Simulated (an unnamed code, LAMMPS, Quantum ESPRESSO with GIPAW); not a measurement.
# From local structure to NMR parameters in Si7Y4Al4O26

The model is an yttrium aluminosilicate glass of 41 atoms, Si7Y4Al4O26, relaxed by DFT.

| atom | surroundings | further | mean bond (Å) | bridge angle (°) |
| --- | --- | --- | --- | --- |
| Al12 | Al[4] | next 2 Al, 3 Si (an anion bridges three) | 1.765 | 131 |
| Al13 | Al[4] | next 2 Al, 2 Si (an anion bridges three) | 1.787 | 147 |
| Al14 | Al[4] | next 3 Al, 2 Si (an anion bridges three) | 1.783 | 141 |
| Al15 | Al[4] | next 1 Al, 3 Si (an anion bridges three) | 1.782 | 139 |

Estimate the calculated NMR parameters of the sites listed (PBE; shieldings by GIPAW, field gradients by a separate PAW run).

To turn shieldings into shifts, lines fitted to measured solids are used. 27Al: δ = (560.1 − σ) / 0.902, zero at aqueous Al3+, fitted to 7 measured sites in Al2O3, Al2PO4(OH)3, Al2SiO5, AlOOH, AlPO4 and Na2Al2B2O7, with a scatter of 4.1 ppm (standard error over the points kept). Those crystals were relaxed in atoms and cell by the unnamed code on the PAW set used for this model (soft_2). The σ that goes into the line is σ_iso plus the shape term of a spherical sample, 6.9 ppm here.

σ_iso is given with the printed shape term taken off. C_Q is for 27Al.

| atom | σ_iso (ppm) | span (ppm) | δ_iso (ppm) | C_Q (MHz) | η_Q |
| --- | --- | --- | --- | --- | --- |
| Al12 | 494.2 | 47.7 | 65.4 | -8.90 | 0.82 |
| Al13 | 496.8 | 78.8 | 62.6 | -12.26 | 0.63 |
| Al14 | 499.3 | 64.6 | 59.8 | 9.08 | 0.62 |
| Al15 | 492.8 | 36.3 | 67.0 | 9.89 | 0.73 |

The shares of structural units belong to this one small cell, cooled at 100 K/ps, and are not those of a real glass; strain and the lack of motion tend to raise C_Q of tetrahedral and modifier sites. The swapped cations sit on sites inherited from the quenched model, so the network has not adjusted to them beyond a local relaxation. Non-bridging oxygen on aluminium is rare in real glasses unless modifiers are in large excess, and a fast quench makes more of it. The cell's shape was held, which leaves principal stresses that differ by up to 5.6 GPa. In tests on four oxide crystals this set-up gave field gradients 4 to 9 % above those of a second PAW code at oxygen, and 6 % below at Al in corundum. The response used a single k-point, (¼, ¼, ¼). In tests on three oxide cells of about 25 atoms that left errors of 1 to 3.5 ppm on Si and Al, under 1 ppm on B, Li and H and 5 to 12 ppm on O (r.m.s., against a shifted 2×2×2 mesh); other nuclei were not tested. Spans missed by up to 10 ppm on Si and Al and by tens of ppm on O, so none are given for anions. The reference line of 27Al has a scatter of 4.1 ppm.

Measured cost of this study's runs, whether or not they are used above, on shared hosts:

| program | run | level | formula | atoms | k-mesh | cutoff | hardware | wall time |
| --- | --- | --- | --- | --- | --- | --- | --- | --- |
| unnamed code | cell relaxation | PBE | Y4Al4Si7O26 | 41 | 1×1×1 | 420 eV | 4 threads of Intel Xeon Platinum 8488C (Sapphire Rapids) | 37 s |
| unnamed code | SCF and fields at the nuclei | PBE | Y4Al4Si7O26 | 41 | 2×2×2 | 420 eV | 2 threads of Intel Xeon at 2.30GHz | 24 s |

Each time is that of one step. Some steps read the files of earlier runs, which need not all be listed here.

[Hosts, paths, dates, database ids (printed as entryN), source tags and the programs' standing remarks are cut or masked in the printed files.]

[Where a shifted k mesh is named, it is that of the shielding runs; field gradients and relaxations by the unnamed code can have run on the unshifted mesh.]

[This study's Quantum ESPRESSO runs used a patched development version (8.0dev).]
